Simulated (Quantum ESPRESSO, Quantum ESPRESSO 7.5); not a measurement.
## O on fcc sites of Ni(111): a series in the coverage

Wanted: a table for O on fcc sites of Ni(111) against the coverage, and what can be fitted to it.

Main program and level: Quantum ESPRESSO 7.5; plane-wave DFT, PBE, GBRV ultrasoft pseudopotentials.

### 1. Set-up

Symmetry: Fm-3m, No. 225, cubic system. Conventional cell: a = 3.520 Å, b = 3.520 Å, c = 3.520 Å, α = 90.00°, β = 90.00°, γ = 90.00°. Nearest to Ni lie 12 Ni at 2.49 Å.

Set-up: Slabs of 3 layers, covered on the upper face; adsorbates and the top layer relax in a periodic cell, the rest is held (the clean slab relaxes both outer layers); a run under open boundaries (ESM, bc1) gives both vacuum levels. Cells of one to 6 surface sites carry the coverages, on meshes of like density; cold smearing of 0.02 Ry. The slabs take the lattice constants of the bulk relaxed by the same program.

Members 0.25, 0.3333, 0.5 and 0.6667 took the same steps and show in the table alone.

### 2. Relaxing cell and ions of the reference

The bulk crystal is relaxed in cell and atoms; the members are built on its lattice constants.

The input, ref.vc.in:

```
&control
  prefix = 'ref.vc'
  outdir = './out'
  pseudo_dir = './pseudo'
  nstep = 40
  forc_conv_thr = 0.0003
  calculation = 'vc-relax'
/
&system
  ibrav = 0
  nat = 1
  ntyp = 1
  ecutwfc = 50
  ecutrho = 250
  occupations = 'smearing'
  smearing = 'mv'
  degauss = 0.02
  nspin = 2
  starting_magnetization(1) = 0.12
/
&electrons
  conv_thr = 1e-09
  mixing_beta = 0.4
  electron_maxstep = 120
/
&ions
/
&cell
  press_conv_thr = 0.3
/
ATOMIC_SPECIES
  Ni  58.6934  ni_pbe_v1.4.uspp.F.UPF
CELL_PARAMETERS angstrom
  0.00000000000000 1.76000000000000 1.76000000000000
  1.76000000000000 0.00000000000000 1.76000000000000
  1.76000000000000 1.76000000000000 0.00000000000000
ATOMIC_POSITIONS crystal
  Ni  0.000000000000 0.000000000000 0.000000000000
K_POINTS automatic
  20 20 20 0 0 0
```

Started as:

```sh
$ OMP_NUM_THREADS=1 mpirun -n 16 pw.x -nk 16 -in ref.vc.in > ref.vc.out
```

Log:

```text
Program PWSCF v.7.5 starts
[citation notice left out]

     Parallel version (MPI & OpenMP), running on      16 processor cores
     Number of MPI processes:                16
     Threads/MPI process:                     1

     MPI processes distributed on     1 nodes
[...]
Current dimensions of program PWSCF are:
     Max number of different atomic species (ntypx) = 10
     Max number of k-points (npk) =  40000
     Max angular momentum in pseudopotentials (lmaxx) =  4
     Message from routine setup:
     using ibrav=0 with symmetry is DISCOURAGED, use correct ibrav instead

     K-points division:     npool     =      16
     Subspace diagonalization in iterative solution of the eigenvalue problem:
     a serial algorithm will be used

     G-vector sticks info
     --------------------
     sticks:   dense  smooth     PW     G-vecs:    dense   smooth      PW
     Sum         379     313    109                 4957     3527     725

     Using Slab Decomposition

     bravais-lattice index     =            0
     lattice parameter (alat)  =       4.7036  a.u.
     unit-cell volume          =      73.5808 (a.u.)^3
     number of atoms/cell      =            1
     number of atomic types    =            1
     number of electrons       =        18.00
     number of Kohn-Sham states=           13
     kinetic-energy cutoff     =      50.0000  Ry
     charge density cutoff     =     250.0000  Ry
     scf convergence threshold =      1.0E-09
     mixing beta               =       0.4000
     number of iterations used =            8  plain     mixing
     energy convergence thresh.=      1.0E-04
     force convergence thresh. =      3.0E-04
     press convergence thresh. =      3.0E-01
     Exchange-correlation=  SLA  PW   PBX  PBC
                           (   1   4   3   4   0   0   0)
     nstep                     =           40

     celldm(1)=   4.703558  celldm(2)=   0.000000  celldm(3)=   0.000000
     celldm(4)=   0.000000  celldm(5)=   0.000000  celldm(6)=   0.000000

     crystal axes: (cart. coord. in units of alat)
               a(1) = (   0.000000   0.707107   0.707107 )
               a(2) = (   0.707107   0.000000   0.707107 )
               a(3) = (   0.707107   0.707107   0.000000 )

     reciprocal axes: (cart. coord. in units 2 pi/alat)
               b(1) = ( -0.707107  0.707107  0.707107 )
               b(2) = (  0.707107 -0.707107  0.707107 )
               b(3) = (  0.707107  0.707107 -0.707107 )

     PseudoPot. # 1 for Ni read from file:
     ./pseudo/ni_pbe_v1.4.uspp.F.UPF
     Pseudo is Ultrasoft + core correction, Zval = 18.0
     Generated by new atomic code, or converted to UPF format
     Using radial grid of  865 points,  6 beta functions with:
                l(1) =   0
                l(2) =   0
                l(3) =   1
                l(4) =   1
                l(5) =   2
                l(6) =   2
     Q(r) pseudized with 10 coefficients,  rinner =    0.980   0.980   0.980
                                                       0.980   0.980

     atomic species   valence    mass     pseudopotential
     Ni               18.00    58.69340     Ni( 1.00)

     Starting magnetic structure
     atomic species   magnetization
     Ni              0.120

     48 Sym. Ops., with inversion, found

   Cartesian axes

     site n.     atom                  positions (alat units)
         1        Ni     tau(   1) = (   0.0000000   0.0000000   0.0000000  )

     number of k points=   256  Marzari-Vanderbilt smearing, width (Ry)=  0.0200

     Number of k-points >= 100: set verbosity='high' to print them.

     Dense  grid:     4957 G-vectors     FFT dimensions: (  24,  24,  24)

     Smooth grid:     3527 G-vectors     FFT dimensions: (  24,  24,  24)

     Estimated max dynamical RAM per process >      11.60 MB

     Estimated total dynamical RAM >     149.32 MB

     Check: negative core charge=   -0.000014
     Generating pointlists ...
     new r_m :   0.4125 (alat units)  1.9402 (a.u.) for type    1

     Initial potential from superposition of free atoms

     starting charge      16.0000, renormalised to      18.0000
     Starting wfcs are   13 randomized atomic wfcs

     total cpu time spent up to now is        0.5 secs

     per-process dynamical memory:    14.5 Mb

     Self-consistent Calculation

     iteration #  1     ecut=    50.00 Ry     beta= 0.40
     Davidson diagonalization with overlap
     ethr =  1.00E-02,  avg # of iterations =  4.4

     total cpu time spent up to now is        1.0 secs

     total energy              =    -333.32509282 Ry
     estimated scf accuracy    <      31.46258250 Ry

     total magnetization       =     0.43 Bohr mag/cell
     absolute magnetization    =     0.48 Bohr mag/cell

     iteration #  2     ecut=    50.00 Ry     beta= 0.40
[...]
total energy              =    -341.72356782 Ry
     estimated scf accuracy    <       9.94481845 Ry

     total magnetization       =    -0.00 Bohr mag/cell
     absolute magnetization    =     0.12 Bohr mag/cell

     iteration #  3     ecut=    50.00 Ry     beta= 0.40
[...]
total energy              =    -343.27478474 Ry
     estimated scf accuracy    <       0.02268052 Ry

     total magnetization       =     0.80 Bohr mag/cell
     absolute magnetization    =     0.90 Bohr mag/cell

     iteration #  4     ecut=    50.00 Ry     beta= 0.40
[...]
total energy              =    -343.27954254 Ry
     estimated scf accuracy    <       0.00335479 Ry

     total magnetization       =     0.72 Bohr mag/cell
     absolute magnetization    =     0.83 Bohr mag/cell

     iteration #  5     ecut=    50.00 Ry     beta= 0.40
[...]
total energy              =    -343.27979106 Ry
     estimated scf accuracy    <       0.00183913 Ry

     total magnetization       =     0.68 Bohr mag/cell
     absolute magnetization    =     0.79 Bohr mag/cell

     iteration #  6     ecut=    50.00 Ry     beta= 0.40
[...]
total energy              =    -343.28020583 Ry
     estimated scf accuracy    <       0.00043315 Ry

     total magnetization       =     0.67 Bohr mag/cell
     absolute magnetization    =     0.78 Bohr mag/cell

     iteration #  7     ecut=    50.00 Ry     beta= 0.40
[...]
smearing contrib. (-TS)   =      -0.00014382 Ry
     internal energy E=F+TS    =    -343.28016481 Ry

     The total energy is F=E-TS. E is the sum of the following terms:
     one-electron contribution =    -191.71299352 Ry
     hartree contribution      =     107.47451111 Ry
     xc contribution           =     -35.56510811 Ry
     ewald contribution        =    -223.47657430 Ry

     total magnetization       =     0.67 Bohr mag/cell
     absolute magnetization    =     0.77 Bohr mag/cell

     convergence has been achieved in   4 iterations

     Forces acting on atoms (cartesian axes, Ry/au):

     atom    1 type  1   force =     0.00000000    0.00000000    0.00000000

     Total force =     0.000000     Total SCF correction =     0.000000

     Computing stress (Cartesian axis) and pressure

          total   stress  (Ry/bohr**3)                   (kbar)     P=       -0.03
  -0.00000022  -0.00000000   0.00000000           -0.03       -0.00        0.00
  -0.00000000  -0.00000022  -0.00000000           -0.00       -0.03       -0.00
   0.00000000  -0.00000000  -0.00000022            0.00       -0.00       -0.03

     Energy error            =      1.2E-06 Ry
     Gradient error          =      0.0E+00 Ry/Bohr
     Cell gradient error     =      3.3E-02 kbar

     bfgs converged in   2 scf cycles and   1 bfgs steps
     (criteria: energy <  1.0E-04 Ry, force <  3.0E-04 Ry/Bohr, cell <  3.0E-01 kbar)

     End of BFGS Geometry Optimization

     Final enthalpy           =    -343.2803086326 Ry

     File ./out/ref.vc.bfgs deleted, as requested
Begin final coordinates
     new unit-cell volume =     73.42735 a.u.^3 (    10.88081 Ang^3 )
     density =      8.95730 g/cm^3

CELL_PARAMETERS (angstrom)
  -0.000000000   1.758775542   1.758775542
   1.758775542  -0.000000000   1.758775542
   1.758775542   1.758775542  -0.000000000

ATOMIC_POSITIONS (crystal)
Ni               0.0000000000        0.0000000000        0.0000000000
End final coordinates

[...]
Final scf calculation at the relaxed structure.
     The G-vectors are recalculated for the final unit cell
     Results may differ from those at the preceding step.

     G-vector sticks info
     --------------------
     sticks:   dense  smooth     PW     G-vecs:    dense   smooth      PW
     Sum         379     301    109                 4909     3479     725

     Using Slab Decomposition

     bravais-lattice index     =            0
     lattice parameter (alat)  =       4.7036  a.u.
     unit-cell volume          =      73.4273 (a.u.)^3
     number of atoms/cell      =            1
     number of atomic types    =            1
     number of electrons       =        18.00
     number of Kohn-Sham states=           13
     kinetic-energy cutoff     =      50.0000  Ry
     charge density cutoff     =     250.0000  Ry
     scf convergence threshold =      1.0E-09
     mixing beta               =       0.4000
     number of iterations used =            8  plain     mixing
     press convergence thresh. =      3.0E-01
     Exchange-correlation=  SLA  PW   PBX  PBC
                           (   1   4   3   4   0   0   0)

     celldm(1)=   4.703558  celldm(2)=   0.000000  celldm(3)=   0.000000
     celldm(4)=   0.000000  celldm(5)=   0.000000  celldm(6)=   0.000000

     crystal axes: (cart. coord. in units of alat)
               a(1) = (  -0.000000   0.706615   0.706615 )
               a(2) = (   0.706615  -0.000000   0.706615 )
               a(3) = (   0.706615   0.706615  -0.000000 )

     reciprocal axes: (cart. coord. in units 2 pi/alat)
               b(1) = ( -0.707599  0.707599  0.707599 )
               b(2) = (  0.707599 -0.707599  0.707599 )
               b(3) = (  0.707599  0.707599 -0.707599 )

     PseudoPot. # 1 for Ni read from file:
     ./pseudo/ni_pbe_v1.4.uspp.F.UPF
     Pseudo is Ultrasoft + core correction, Zval = 18.0
     Generated by new atomic code, or converted to UPF format
     Using radial grid of  865 points,  6 beta functions with:
                l(1) =   0
                l(2) =   0
                l(3) =   1
                l(4) =   1
                l(5) =   2
                l(6) =   2
     Q(r) pseudized with 10 coefficients,  rinner =    0.980   0.980   0.980
                                                       0.980   0.980

     atomic species   valence    mass     pseudopotential
     Ni               18.00    58.69340     Ni( 1.00)

     Starting magnetic structure
     atomic species   magnetization
     Ni              0.043

     48 Sym. Ops., with inversion, found

   Cartesian axes

     site n.     atom                  positions (alat units)
         1        Ni     tau(   1) = (   0.0000000   0.0000000   0.0000000  )

     number of k points=   256  Marzari-Vanderbilt smearing, width (Ry)=  0.0200

     Number of k-points >= 100: set verbosity='high' to print them.

     Dense  grid:     4909 G-vectors     FFT dimensions: (  24,  24,  24)

     Smooth grid:     3479 G-vectors     FFT dimensions: (  24,  24,  24)

     Estimated max dynamical RAM per process >      11.59 MB

     Estimated total dynamical RAM >     149.45 MB

     Check: negative core charge=   -0.000014
     Generating pointlists ...

     Initial potential from superposition of free atoms

     starting charge      16.0000, renormalised to      18.0000
     Starting wfcs are   13 randomized atomic wfcs

     total cpu time spent up to now is        6.0 secs

     per-process dynamical memory:    16.2 Mb

     Self-consistent Calculation

     iteration #  1     ecut=    50.00 Ry     beta= 0.40
     Davidson diagonalization with overlap
     ethr =  1.00E-06,  avg # of iterations = 11.8

     total cpu time spent up to now is        6.9 secs

     total energy              =    -333.19117771 Ry
     estimated scf accuracy    <      31.59498000 Ry

     total magnetization       =     0.15 Bohr mag/cell
     absolute magnetization    =     0.17 Bohr mag/cell

[...]
iteration # 12     ecut=    50.00 Ry     beta= 0.40
[...]
Magnetic moment per site  (integrated on atomic sphere of radius R)
     atom   1 (R=0.412)  charge= 16.7047  magn=  0.7125

[...]
End of self-consistent calculation

     Number of k-points >= 100: set verbosity='high' to print the bands.

     the Fermi energy is    17.9014 ev

!    total energy              =    -343.28030777 Ry
     estimated scf accuracy    <          1.1E-11 Ry
     smearing contrib. (-TS)   =      -0.00014335 Ry
     internal energy E=F+TS    =    -343.28016442 Ry

     The total energy is F=E-TS. E is the sum of the following terms:
     one-electron contribution =    -191.71323604 Ry
     hartree contribution      =     107.47478629 Ry
     xc contribution           =     -35.56514037 Ry
     ewald contribution        =    -223.47657430 Ry

     total magnetization       =     0.67 Bohr mag/cell
     absolute magnetization    =     0.77 Bohr mag/cell

     convergence has been achieved in  12 iterations

     Forces acting on atoms (cartesian axes, Ry/au):

     atom    1 type  1   force =     0.00000000    0.00000000    0.00000000

     Total force =     0.000000     Total SCF correction =     0.000000

     Computing stress (Cartesian axis) and pressure

          total   stress  (Ry/bohr**3)                   (kbar)     P=        0.87
   0.00000592  -0.00000000  -0.00000000            0.87       -0.00       -0.00
  -0.00000000   0.00000592   0.00000000           -0.00        0.87        0.00
   0.00000000   0.00000000   0.00000592            0.00        0.00        0.87

[...]
=------------------------------------------------------------------------------=
   JOB DONE.
=------------------------------------------------------------------------------=
```

Wall time 11 s (16 MPI ranks of Arm Neoverse V2, shared host); peak memory 0.78 GiB; 2.9 min of CPU time.

Little changed from the start: no atom moved by 0.005 Å and no cell edge by 0.1 %.

 The last row is no step: it is a fresh SCF in the final cell with a new plane-wave basis, +0 meV from the row before.

Numbers from this step:

```
free energy            : -4670.5665 eV
Fermi energy           : 17.90 eV
magnetization          : 0.67 μB
absolute magnetization : 0.77 μB
site moments           : 0.7125 μB
```

(Part 1 of 11 ends here.)

[Logs are printed without paths, hosts, clocks, repeated set-up lines and the standing remarks that a program may print on its own settings, such as how far it seeks lower states.]

[Hosts, paths, dates, database ids (printed as entryN), source tags and the programs' standing remarks are cut or masked in the printed files.]

[Maps of the electrostatic potential energy from the unnamed code leave out the sawtooth potential of an applied field or a dipole correction, so their vacuum need not be flat; planar profiles and work functions include it.]
